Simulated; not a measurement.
# V2COS MXene monolayer in a perpendicular field, part 2 of 4

Aim: how the V2COS MXene monolayer screens a field along its normal, and what the field does to its bands. A positive field points along +c.

Plane-wave DFT, RPBE+U-D3(BJ), built-in PAW (set soft_1); PAW set soft_1 (the session's first sound run).

So far. Step 2 (Relaxation): The lattice constant a goes from 3.012 to 2.869 Å.

## Step 3: Single point, field 0

A sawtooth potential applies the field, turning back in the middle of the vacuum. With the dipole correction the typed value is the field outside the slab. The induced dipole is small, so the SCF threshold is tight.

The cell differs from the one that the last finished run ended in (c 41.231 → 22.905 Å).

File input.yaml:

```yaml
crystal:
  lattice:
    - [2.8687095752, 0.0, 0.0]
    - [-1.4343547876, 2.4843753682, 0.0]
    - [0.0, 0.0, 22.905071398]
  atoms:
    - { symbol: S, position: [0.3333333333, 0.6666666667, 0.3929260836], spin: 0.07 }
    - { symbol: V, position: [0.6666666667, 0.3333333333, 0.4631081274], spin: -0.48 }
    - { symbol: C, position: [0.0, 0.0, 0.5104375671], spin: -0.05 }
    - { symbol: V, position: [0.3333333333, 0.6666666667, 0.5628306562], spin: 0.74 }
    - { symbol: O, position: [0.6666666667, 0.3333333333, 0.6070739164], spin: -0.03 }
magnetization:
  spin_polarized: true
kpoints:
  mp_grid: { grid: [18, 18, 1] }
  band_path:
    path: [[0, 0, 0], [0.5, 0, 0], [0.33333333, 0.33333333, 0], [0, 0, 0]]
    npoints: 16
hamiltonian:
  xc: rpbe
  dispersion: d3bj
  hubbard: { sites: [{ species: V, l: d, u_eff: 3.0 }] }
  pseudopotentials: { kind: paw, paw: { folder: soft_1 } }
scf:
  occupations: { method: fermi_dirac, width: 0.05 }
  convergence: { dr2_threshold: 1.0e-10 }
efield:
  axis: 3
  dipole_correction: true
  ramp_position: 0.97
  ramp_width: 0.06
  amplitude: 0
output:
  dos: { projected: true, e_range: [-6, 5] }
  bader: true
  write_potential: true
  write_density: true
  volumetric_format: npy
  elf: true
```

Command:

```sh
$ dft run input.yaml --threads 4 --pin off --max-ram 6144MiB --backend cpu --events-out ev --progress --plain --runs-dir out
```

Numbers of over 12 decimals in the logs are rounded to 6 here.

Output:

```text
[...]
Crystal: 5 atoms, lattice volume = 163.243 Å³
Basis set: ecut = 420 eV, 3197 PW (Γ)
Bands: 27, of which v1, the nominal top of the filled ones, is band 21 counted from 1 (20 counted from 0)
Symmetry: 6 space group operations
k-points: 37 of 324 (time reversal used)
[...]
Starting moments: Σ|m| = 1.37 μB on 5 of 5 sites
[...]
SCF iter   1: F=—  HF=-7571.061131 eV  |F-HF|=—  |Δ(HF+E_count)|=         —  Δρ=6.23e-2 (↑6.23e-2 ↓5.31e-2)  dr2=2.92e1  dr2_m=1.76e-1  M=0.104 μB ∫|m|=0.822 μB  β_m=0.30  ethr=3.10e-3  p=-0.000 e·Å  D=-5.37e-7 V/Å  ΔV_dip=0.00 eV  dr2_dipole=3.46e-1  V_vac-E_F(+/−)=7.77/7.77 eV  ⟨swp⟩=11.3  Hψ=13126  notcnv=0
efield: sawtooth ramp at fractional position 0.9700 (set: `efield.ramp_position`, or a place that a band, a saddle search or an elastic batch's reference lends), width 0.0600; the density the first Hamiltonian is built on has a dipole p = -0.000 e·Å; the dipole correction subtracts the counter field D = -5.37e-7 V/Å, which shifts the + side's vacuum level by +0.00 eV against the − side's; the planar-averaged density in the ramp window peaks in size at 7.5e-6 e/Å³
[...]
SCF iter   2: F=—  HF=-7566.196188 eV  |F-HF|=—  |Δ(HF+E_count)|=    4.86e0  Δρ=2.06e-2 (↑1.97e-2 ↓2.06e-2)  dr2=1.37e1  dr2_m=2.12e-2  M=0.301 μB ∫|m|=1.137 μB  β_m=0.30  ethr=3.10e-3  p=-0.000 e·Å  D=-3.81e-7 V/Å  ΔV_dip=0.00 eV  dr2_dipole=2.33e0  V_vac-E_F(+/−)=8.64/8.64 eV  ⟨swp⟩=4.1  Hψ=6089  notcnv=0  defer=21  κ⁻¹=1.0e0(r=1)
[...]
SCF iter  12: F=—  HF=-7565.246226 eV  |F-HF|=—  |Δ(HF+E_count)|=   1.11e-2  Δρ=1.84e-3 (↑1.67e-3 ↓1.84e-3)  dr2=1.32e-1  dr2_m=3.44e-4  M=0.255 μB ∫|m|=1.349 μB  β_m=1.20  ethr=6.02e-6  p=-0.064 e·Å  D=-7.09e-2 V/Å  ΔV_dip=1.62 eV  dr2_dipole=2.98e-2  V_vac-E_F(+/−)=6.53/4.91 eV  ⟨swp⟩=3.8  Hψ=4589  notcnv=0  defer=2  κ⁻¹=1.0e0(r=1)
density mixer auto → broyden: no gap read (density of states about μ 1.15 of a free-electron gas's, 14 screened modes)
SCF iter  13: F=—  HF=-7565.242458 eV  |F-HF|=—  |Δ(HF+E_count)|=   3.77e-3  Δρ=1.60e-3 (↑1.60e-3 ↓2.71e-4)  dr2=1.41e-2  dr2_m=9.84e-4  M=0.297 μB ∫|m|=1.377 μB  β_m=1.20  ethr=6.02e-6  p=-0.055 e·Å  D=-6.05e-2 V/Å  ΔV_dip=1.39 eV  dr2_dipole=2.35e-3  V_vac-E_F(+/−)=6.42/5.04 eV  ⟨swp⟩=2.4  Hψ=3472  notcnv=0  defer=3  κ⁻¹=1.6e-3(r=2)
[...]
SCF iter  37: F=-7565.277035 eV  HF=-7565.277035 eV  |F-HF|=2.73e-12  |Δ(HF+E_count)|=  6.37e-11  Δρ=3.85e-8 (↑3.82e-8 ↓3.85e-8)  dr2=7.52e-12  dr2_m=1.33e-13  M=0.323 μB ∫|m|=1.847 μB  ethr=1.00e-12  p=-0.063 e·Å  D=-6.93e-2 V/Å  ΔV_dip=1.59 eV  dr2_dipole=1.35e-12  V_vac-E_F(+/−)=6.58/5.00 eV  ⟨swp⟩=1.8  Hψ=5048  notcnv=0
SCF 1 converged in 37 iterations: F = -7565.277035 eV  dr2 = 7.52e-12
[...]
Symmetry: 2 space group operations
k-points: 91 of 324 (time reversal used)
[...]
SCF iter   1: F=—  HF=-7565.277035 eV  |F-HF|=—  |Δ(HF+E_count)|=         —  Δρ=6.80e-8 (↑6.80e-8 ↓5.20e-8)  dr2=1.08e-11  dr2_m=7.97e-13  M=0.323 μB ∫|m|=1.847 μB  ethr=1.00e-12  p=-0.063 e·Å  D=-6.93e-2 V/Å  ΔV_dip=1.59 eV  dr2_dipole=1.34e-12  V_vac-E_F(+/−)=6.58/5.00 eV  ⟨swp⟩=1.9  Hψ=38443  notcnv=0
efield: sawtooth ramp at fractional position 0.9700 (kept from the solve that this one continues, or follows in the run), width 0.0600; the density the first Hamiltonian is built on has a dipole p = -0.063 e·Å; the dipole correction subtracts the counter field D = -6.93e-2 V/Å, which shifts the + side's vacuum level by +1.59 eV against the − side's; the planar-averaged density in the ramp window peaks in size at 6.5e-6 e/Å³
[...]
SCF iter   2: F=—  HF=-7565.277040 eV  |F-HF|=—  |Δ(HF+E_count)|=   5.09e-6  Δρ=7.84e-5 (↑7.84e-5 ↓7.71e-5)  dr2=1.19e-4  dr2_m=6.50e-7  M=0.323 μB ∫|m|=1.847 μB  ethr=2.38e-6  p=-0.062 e·Å  D=-6.88e-2 V/Å  ΔV_dip=1.58 eV  dr2_dipole=2.55e-5  V_vac-E_F(+/−)=6.58/5.00 eV  ⟨swp⟩=1.0  Hψ=28185  notcnv=0
[...]
SCF iter   7: F=-7565.277035 eV  HF=-7565.277035 eV  |F-HF|=1.82e-12  |Δ(HF+E_count)|=  3.64e-12  Δρ=1.31e-8 (↑1.31e-8 ↓1.15e-8)  dr2=2.65e-12  dr2_m=3.91e-14  M=0.323 μB ∫|m|=1.847 μB  ethr=1.00e-12  p=-0.063 e·Å  D=-6.93e-2 V/Å  ΔV_dip=1.59 eV  dr2_dipole=3.59e-14  V_vac-E_F(+/−)=6.58/5.00 eV  ⟨swp⟩=1.9  Hψ=11630  notcnv=0
an SCF along what the orbitals of the run's state read of its open shells (or to have them read: on a GPU, or by another smearing), with 4 of the crystal's symmetry operations given up (91 k-points in place of 37), reached no lower state that the run goes on to. This is no proof of a minimum
[...]
this state was not tested for a lower state beside it, because the mixer in use, unlike msr1, does not test its closes by its own steps (another_mixer; see scf.mixing.algorithm and scf.lower_state_search)
NSCF: frozen V_eff on 49 k-points
[...]
SCF converged after 37 iterations
an eigenvalue changed by more than its tolerance at an iteration that met the thresholds in force, so the SCF went on 1 time: the last check found none over its tolerance
Magnetization: 0.3227 μB (21.1613 up, 20.8387 down)
Absolute magnetization: 1.8473 μB (∫|ρ↑−ρ↓|, with the PAW one-centre terms)
[...]
Per-site moments (μB) at R_I (Å): [(0.067513, 0.952089), (-0.488606, 0.816542), (-0.045240, 0.816542), (0.751518, 0.800944), (-0.034208, 0.800944)]
Free energy (F): -7565.277035 eV
[...]
Internal energy: -7565.262982 eV  (E = F + TS)
E sigma→0 (E₀):  -7565.270009 eV
Entropy (-TS):   -0.014053 eV (-2.811 meV/atom)
Fermi energy:    0.635407 eV
Dipole field:    D = -0.069311 V/Å  (p = -0.062528 e·Å, saw-weighted, corrected)
Work function:   Φ+ = 6.5837 eV   Φ− = 4.9962 eV
Levels:          The Fermi level and band energies are counted from a zero that moves with the ramp; work functions are not
[...]
--- Band table (eV; the first three rows and the last of 74) ---
  k-point 0 ↑: bands = [... 17 lower, -1.6450, -0.6905, -0.6905, 1.0916, 1.3280, 1.3280, 1.7548, 1.7548, ... 2 higher]
  k-point 1 ↑: bands = [... 17 lower, -1.4943, -0.7230, -0.6857, 0.7726, 1.1806, 1.3716, 1.8716, 1.9225, ... 2 higher]
  k-point 2 ↑: bands = [... 17 lower, -1.4719, -0.8207, -0.6569, 0.2322, 0.9469, 1.3771, 2.0210, 2.2131, ... 2 higher]
  k-point 36 ↓: bands = [... 17 lower, -3.2404, -2.8668, -2.7249, 0.9690, 1.5216, 1.7311, 2.4081, 3.0556, ... 2 higher]
Occupation matrices written to <dir>
--- Bader charges: 5 sites ---
  site symbol  charge [e]  shift [e]    m [muB]
     0      S     -0.6276     0.0019     0.0633
     1      V      1.4792     0.0000    -0.6124
     2      C     -1.6476     0.0024    -0.0489
     3      V      1.8375     0.0041     0.9222
     4      O     -1.0415     0.0038    -0.0015
  estimated error of the sums over rays = 7.4e-4 e
```

It took 2.7 min on 4 threads of Arm Neoverse V1, shared host; peak memory 1.9 GiB.

Reading the cycles: dr2 is the Hartree energy of the density residual (eV), the measure of convergence; HF is the Harris–Foulkes estimate of the energy, which meets the free energy F at convergence.

This step gave:

* energy at zero smearing: -7565.2700 eV
* total moment: 0.3227 μB
* site moments: 0.06751, -0.4886, -0.04524, 0.7515, -0.03421 μB
* work function, upper face: 6.584 eV
* work function, lower face: 4.996 eV
* dipole along the normal: -0.06253 e·Å
* step between the vacuum levels: 1.588 eV

Running mean over a fixed 2.7 Å (it still follows the layers) of the planar mean; the ramp of the sawtooth is left out. Table of electron's electrostatic potential energy less the Fermi level by z:

```tsv
z (Å)	electron's electrostatic potential energy less the Fermi level (eV)
4	5.00
5	4.99
6	4.95
7	4.03
8	-1.46
9	-6.70
10	-11.7
11	-11.8
12	-13.0
13	-11.0
14	-4.96
15	2.66
16	6.40
17	6.58
18	6.58
19	6.58
```

The density of states has structure finer than the step of the table below, so its rows give means over 0.2 eV, whole bins alone (the curve runs from -6 to 1.99 eV). Peaks (eV: height): total -5.53: 8.12, -5.31: 8.07, -4.73: 10.7, -4.40: 11.7, 1.17: 7.84, 1.50: 10.1, 1.72: 7.89; up -5.53: 5.27, -4.73: 7.64, -4.46: 4.91, -3.77: 4.14, 1.00: 3.67, 1.17: 5.73, 1.50: 8.12; down -5.31: 6.59, -4.40: 8.25, -2.97: 4.74, 1.44: 4.59, 1.66: 6.16, 1.72: 7.46, 1.77: 6.76.

Table of density of states by energy, zero at the Fermi level; means over each step; values in states/eV a cell:

```tsv
energy (eV)	total	up	down
-5.8	1.89	0.971	0.922
-5.6	3.87	2.48	1.39
-5.4	4.13	1.88	2.25
-5.2	3.84	1.49	2.35
-5.0	2.22	1.03	1.19
-4.8	5.46	3.53	1.93
-4.6	4.40	1.39	3.01
-4.4	7.34	3.44	3.90
-4.2	2.43	1.07	1.35
-4.0	3.34	1.73	1.61
-3.8	4.44	2.13	2.31
-3.6	4.69	2.18	2.51
-3.4	4.56	2.56	2.01
-3.2	3.53	1.76	1.77
-3.0	3.19	1.20	1.99
-2.8	3.35	1.40	1.95
-2.6	3.01	1.86	1.15
-2.4	2.09	0.885	1.21
-2.2	2.08	0.924	1.15
-2.0	1.29	0.709	0.585
-1.8	1.17	0.624	0.544
-1.6	1.38	0.745	0.632
-1.4	1.80	1.04	0.767
-1.2	1.47	0.996	0.472
-1.0	1.45	0.812	0.640
-0.8	2.06	1.23	0.825
-0.6	2.37	1.23	1.14
-0.4	1.76	0.752	1.00
-0.2	1.62	0.901	0.720
0.0	1.82	1.27	0.545
0.2	1.59	1.12	0.470
0.4	2.03	1.50	0.530
0.6	1.79	0.643	1.15
0.8	3.08	1.25	1.83
1.0	3.79	2.46	1.34
1.2	3.92	1.85	2.07
1.4	5.30	2.42	2.89
1.6	4.42	2.75	1.67
1.8	3.94	0.377	3.56
```

Projected DOS per atom over height of the atomic layer and energy from the Fermi level. Layers: S V C V O from below.

Values in states/eV, 22 rows by 5 columns, each cell a mean:
```
0.26 1.17 0.17 1.88 0.15
0.37 2.20 0.33 1.42 0.24
0.31 1.68 0.18 1.55 0.14
0.37 1.09 0.16 0.77 0.16
0.22 0.49 0.13 0.90 0.10
0.25 0.54 0.15 0.60 0.15
0.21 0.62 0.14 0.57 0.21
0.27 0.64 0.16 0.75 0.34
0.33 0.42 0.10 0.34 0.17
0.49 0.57 0.10 0.38 0.17
0.48 0.34 0.11 0.09 0.15
0.69 0.39 0.25 0.14 0.38
1.04 0.40 0.42 0.19 0.57
1.07 0.64 0.48 0.23 0.73
0.83 0.82 0.66 0.48 1.14
0.98 0.83 0.69 0.63 1.64
0.59 0.44 0.36 0.49 1.30
0.82 0.95 1.04 1.02 1.51
0.62 0.69 0.99 1.06 1.24
0.47 0.37 0.50 0.49 0.96
0.53 0.49 1.12 0.73 1.36
0.74 0.39 0.61 0.40 0.49
```
Columns: height of the atomic layer (Å) from 9 to 13.9 (not evenly spaced); rows upwards: energy from the Fermi level (eV) from -5.96 to 1.96.

Projected DOS per atom, spin up over height of the atomic layer and energy from the Fermi level. Layers: S V C V O from below.

Ten even steps from '_' (0.03 states/eV) to '@' (1.25 states/eV), each cell a mean:
```
__--______
..##..%%..
__++__@@__
__..__--__
__..__**__
....__==__
______--__
__..__==..
..____::__
::..__::__
::..______
::..____..
==....__::
--....__::
----::::==
--::::::++
::......==
--------++
::::--====
........::
::..==--++
::__....::
```
Columns: height of the atomic layer (Å) from 9 to 13.9 (not evenly spaced); rows upwards: energy from the Fermi level (eV) from -5.96 to 1.96.

Projected DOS per atom, spin down over height of the atomic layer and energy from the Fermi level. Layers: S V C V O from below.

Ten even steps from '0' (0.02 states/eV) to '9' (1.75 states/eV), each cell a mean:
```
03090
06020
15010
14010
01000
01000
02000
02000
01000
11000
10000
21001
21001
32102
12103
22115
11013
22324
12223
11113
11213
21200
```
Columns: height of the atomic layer (Å) from 9 to 13.9 (not evenly spaced); rows upwards: energy from the Fermi level (eV) from -5.96 to 1.96.

Deep bands are left out, so band numbers here count from the lowest band kept and differ from the log's. The electronic bands at the labelled points (eV, zero at the Fermi level; # counts the bands kept):

```tsv
point	up #10	up #11	up #12	up #13	down #8	down #9	down #10	down #11
Γ	0.46	0.69	0.69	1.12	-0.63	-0.63	0.34	0.80
halfway	-1.06	0.03	0.87	1.49	-2.34	-1.31	-0.92	0.94
M	-1.16	0.33	0.96	1.49	-2.90	-1.20	-1.07	1.23
halfway	-0.46	0.53	1.15	1.56	-3.21	-2.79	-0.17	1.00
K	0.01	0.80	1.02	1.74	-3.50	-3.36	0.33	0.89
halfway	-0.57	-0.15	1.09	1.43	-2.44	-2.18	-0.50	0.48
Γ	0.46	0.69	0.69	1.12	-0.63	-0.63	0.34	0.80
```

Site moment by atom:

```tsv
atom	site moment (μB)
S1	0.068
V2	-0.489
C3	-0.045
V4	0.752
O5	-0.034
```

Spin density in the ca plane at fractional y = 0.333, with atoms of V and O within 0.2 Å of it.

Ten even steps from '0' (-0.65 e/Å³) to '9' (0.12 e/Å³), each cell a mean:
```
88888888888887677888888888888888888888888888
88888888888875246788888788888888888888888888
88888888888863025788887788888888888888888888
88888888888875346788888788888888888888888888
88888888888887777888888888888888888888888888
88888888888888888888899888888888888888888888
88888888888888888888899888888888888888888888
88888888888888888888998888888888888888888888
```
Columns run along c (16.0 Å, from fractional 0.24 to 0.93 of the cell), rows up along a (2.9 Å). Atoms in or near the plane, at fractional coordinates: V at (0.46, 0.67), O at (0.61, 0.67).

ELF in the ca plane at fractional y = 0.333, with atoms of V and O within 0.2 Å of it. It is the smooth field of the valence electrons, not physical close to the nuclei.

Ten even steps from '0' (0.00) to '9' (0.84), each cell a mean:
```
00000012466523542442127998520000000000000000
00000000123227884121268789841000000000000000
00000000011137885111268479841000000000000000
00000000133226874222158899741000000000000000
00000013577633432452125887420000000000000000
00000147899862136863111332100000000000000000
00000258999974358863221000000000000000000000
00000146899852125763111343100000000000000000
```
Columns run along c (16.0 Å, from fractional 0.24 to 0.93 of the cell), rows up along a (2.9 Å). Atoms in or near the plane, at fractional coordinates: V at (0.46, 0.67), O at (0.61, 0.67).

Valence density in the ca plane at fractional y = 0.333, with atoms of V and O within 0.2 Å of it. It is the smooth field of the valence electrons, not physical close to the nuclei.

Ten steps, logarithmic in the rise over the least value, from '0' (0 e/Å³) to '9' (13 e/Å³), each cell a mean:
```
00000000000000122334664322224553100000000000
00000000000000012236997322235775200000000000
00000000000000011237997421236886300000000000
00000000000000112236886322235775200000000000
00000000000000123333554332223443100000000000
00000000000001233332223333333221000000000000
00000000000001234332223333343210000000000000
00000000000001233332233333333221000000000000
```
Columns run along c (16.0 Å, from fractional 0.14 to 0.84 of the cell), rows up along a (2.9 Å). Atoms in or near the plane, at fractional coordinates: V at (0.46, 0.67), O at (0.61, 0.67).

The work function of the upper face is 6.58 eV.

## Step 4: Single point, field 0.1 V/Å

input.yaml, as its differences from that of step 3:

```diff
@@ -29,8 +29,6 @@
   dipole_correction: true
-  ramp_position: 0.97
-  ramp_width: 0.06
-  amplitude: 0
+  ramp_position: 0.9284
+  ramp_width: 0.1262
+  amplitude: 0.1
 output:
-  dos: { projected: true, e_range: [-6, 5] }
-  bader: true
   write_potential: true
@@ -38,2 +36 @@
   volumetric_format: npy
-  elf: true
```

Output:

```text
[...]
Crystal: 5 atoms, lattice volume = 163.243 Å³
Basis set: ecut = 420 eV, 3197 PW (Γ)
Bands: 27, of which v1, the nominal top of the filled ones, is band 21 counted from 1 (20 counted from 0)
Symmetry: 6 space group operations
k-points: 37 of 324 (time reversal used)
[...]
Starting moments: Σ|m| = 1.37 μB on 5 of 5 sites
[...]
k-point 1 ↑: bands = [... 17 lower, -1.4883, -0.7102, -0.6726, 0.7820, 1.1880, 1.3821, 1.8789, 1.9294, ... 2 higher]
  k-point 2 ↑: bands = [... 17 lower, -1.4631, -0.8129, -0.6454, 0.2416, 0.9546, 1.3872, 2.0294, 2.2206, ... 2 higher]
  k-point 36 ↓: bands = [... 17 lower, -3.2222, -2.8685, -2.7059, 0.9742, 1.5271, 1.7366, 2.4165, 3.0616, ... 2 higher]
Occupation matrices written to <dir>
[key lines of the parts left out:]
SCF converged after 34 iterations
Magnetization: 0.3202 μB (21.1601 up, 20.8399 down)
Free energy (F): -7565.272062 eV
Fermi energy:    0.644249 eV
Dipole field:    D = -0.040955 V/Å  (p = -0.036947 e·Å, saw-weighted, corrected)
```

Wall time 2.8 min (4 threads); peak memory 1.9 GiB.

The dipole is -0.0369 e·Å, 0.0256 e·Å from its value without field.

## Step 5: Single point, field -0.1 V/Å

input.yaml, as its differences from that of step 4:

```diff
@@ -31,3 +31,3 @@
   ramp_width: 0.1262
-  amplitude: 0.1
+  amplitude: -0.1
 output:
```

Output:

```text
[...]
Crystal: 5 atoms, lattice volume = 163.243 Å³
Basis set: ecut = 420 eV, 3197 PW (Γ)
Bands: 27, of which v1, the nominal top of the filled ones, is band 21 counted from 1 (20 counted from 0)
Symmetry: 6 space group operations
k-points: 37 of 324 (time reversal used)
[...]
Starting moments: Σ|m| = 1.37 μB on 5 of 5 sites
[...]
k-point 1 ↑: bands = [... 17 lower, -1.4738, -0.7094, -0.6723, 0.7896, 1.1997, 1.3875, 1.8909, 1.9421, ... 2 higher]
  k-point 2 ↑: bands = [... 17 lower, -1.4542, -0.8021, -0.6418, 0.2493, 0.9657, 1.3934, 2.0391, 2.2320, ... 2 higher]
  k-point 36 ↓: bands = [... 17 lower, -3.2322, -2.8386, -2.7176, 0.9903, 1.5427, 1.7520, 2.4261, 3.0761, ... 2 higher]
Occupation matrices written to <dir>
[key lines of the parts left out:]
SCF converged after 36 iterations
Magnetization: 0.3251 μB (21.1625 up, 20.8375 down)
Free energy (F): -7565.284566 eV
Fermi energy:    0.653023 eV
Dipole field:    D = -0.097638 V/Å  (p = -0.088083 e·Å, saw-weighted, corrected)
```

Elapsed: 2.8 min, on 4 threads; peak memory 1.9 GiB.

The dipole is -0.0881 e·Å, -0.0256 e·Å from its value without field.

## Step 6: Single point, field 0.2 V/Å

input.yaml, as its differences from that of step 5:

```diff
@@ -31,3 +31,3 @@
   ramp_width: 0.1262
-  amplitude: -0.1
+  amplitude: 0.2
 output:
```

Output:

```text
[...]
Crystal: 5 atoms, lattice volume = 163.243 Å³
Basis set: ecut = 420 eV, 3197 PW (Γ)
Bands: 27, of which v1, the nominal top of the filled ones, is band 21 counted from 1 (20 counted from 0)
Symmetry: 6 space group operations
k-points: 37 of 324 (time reversal used)
[...]
Starting moments: Σ|m| = 1.37 μB on 5 of 5 sites
[...]
k-point 1 ↑: bands = [... 17 lower, -1.4964, -0.7115, -0.6736, 0.7774, 1.1814, 1.3785, 1.8721, 1.9222, ... 2 higher]
  k-point 2 ↑: bands = [... 17 lower, -1.4683, -0.8191, -0.6481, 0.2370, 0.9483, 1.3832, 2.0237, 2.2141, ... 2 higher]
  k-point 36 ↓: bands = [... 17 lower, -3.2181, -2.8842, -2.7008, 0.9654, 1.5184, 1.7282, 2.4108, 3.0536, ... 2 higher]
Occupation matrices written to <dir>
[key lines of the parts left out:]
SCF converged after 39 iterations
Magnetization: 0.3177 μB (21.1589 up, 20.8411 down)
Free energy (F): -7565.269647 eV
Fermi energy:    0.639042 eV
Dipole field:    D = -0.012565 V/Å  (p = -0.011336 e·Å, saw-weighted, corrected)
```

Wall time 2.7 min (4 threads); peak memory 1.9 GiB.

The dipole is -0.0113 e·Å, 0.0512 e·Å from its value without field.

## Step 7: Atoms held, field -0.2 V/Å

input.yaml, as its differences from that of step 6:

```diff
@@ -31,3 +31,3 @@
   ramp_width: 0.1262
-  amplitude: 0.2
+  amplitude: -0.2
 output:
```

Output:

```text
[...]
Crystal: 5 atoms, lattice volume = 163.243 Å³
Basis set: ecut = 420 eV, 3197 PW (Γ)
Bands: 27, of which v1, the nominal top of the filled ones, is band 21 counted from 1 (20 counted from 0)
Symmetry: 6 space group operations
k-points: 37 of 324 (time reversal used)
[...]
Starting moments: Σ|m| = 1.37 μB on 5 of 5 sites
[...]
k-point 1 ↑: bands = [... 17 lower, -1.4672, -0.7097, -0.6728, 0.7926, 1.2048, 1.3894, 1.8961, 1.9477, ... 2 higher]
  k-point 2 ↑: bands = [... 17 lower, -1.4506, -0.7975, -0.6408, 0.2524, 0.9706, 1.3956, 2.0431, 2.2370, ... 2 higher]
  k-point 36 ↓: bands = [... 17 lower, -3.2380, -2.8243, -2.7242, 0.9976, 1.5497, 1.7589, 2.4301, 3.0824, ... 2 higher]
Occupation matrices written to <dir>
[key lines of the parts left out:]
SCF converged after 35 iterations
Magnetization: 0.3274 μB (21.1637 up, 20.8363 down)
Free energy (F): -7565.294652 eV
Fermi energy:    0.656632 eV
Dipole field:    D = -0.125953 V/Å  (p = -0.113627 e·Å, saw-weighted, corrected)
```

Elapsed: 2.6 min, on 4 threads; peak memory 1.9 GiB; 10 min of CPU time.

The dipole is -0.114 e·Å, -0.0511 e·Å from its value without field.

(Continued in part 3 of 4.)

[Logs are printed without paths, hosts, clocks, repeated set-up lines and the standing remarks that a program may print on its own settings, such as how far it seeks lower states.]

[Hosts, paths, dates, database ids (printed as entryN), source tags and the programs' standing remarks are cut or masked in the printed files.]

[Maps of the electrostatic potential energy from the program leave out the sawtooth potential of an applied field or a dipole correction, so their vacuum need not be flat; planar profiles and work functions include it.]
